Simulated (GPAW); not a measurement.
Planning a run of GPAW 26.7.0 on HgBr2 (2H monolayer). The input:

```python
import json
import numpy as np
from gpaw.mpi import world
from gpaw import GPAW

calc = GPAW('gs.gpw').fixed_density(kpts={'size': (9, 9, 1), 'gamma': True},
    nbands=71,
    convergence={'bands': 61},
    txt='nscf.txt')
calc.write('full.gpw', mode='all')
res = {}
kpts = calc.get_ibz_k_points()
res['kpts'] = kpts
res['eigenvalues'] = [calc.get_eigenvalues(kpt=k) for k in range(len(kpts))]
res['n_electrons'] = calc.get_number_of_electrons()

if world.rank == 0:
    with open('result.json', 'w') as f:
        json.dump(res, f, default=lambda x: x.tolist())
```

```sh
mpirun -n 4 gpaw python run.py
```

The stored states that it reads are on a 9×9×1 mesh. The cell holds 3 atoms: 1 Hg and 2 Br. Its edges and angles: a = 3.979 Å, b = 3.979 Å, c = 14.200 Å, α = 90.0°, β = 90.0°, γ = 120.0°. Vacuum lies along c.

Question: How long will it take on 4 MPI ranks of Arm Neoverse V1, shared host, and how much memory?

It took 18 s; on shared hardware allow 9.1 s to 36 s. Peak host memory was 0.89 GiB.

[Paths, hosts, dates, memory and timing lines, banners, echoed tables and standing remarks are left out of the program output.]

[Logs are printed without paths, hosts, clocks, repeated set-up lines and the standing remarks that a program may print on its own settings, such as how far it seeks lower states.]

[Runs of the session that timed out or met a known fault of the program may be left out.]

[Hosts, paths, dates, database ids (printed as entryN), source tags and the programs' standing remarks are cut or masked in the printed files.]
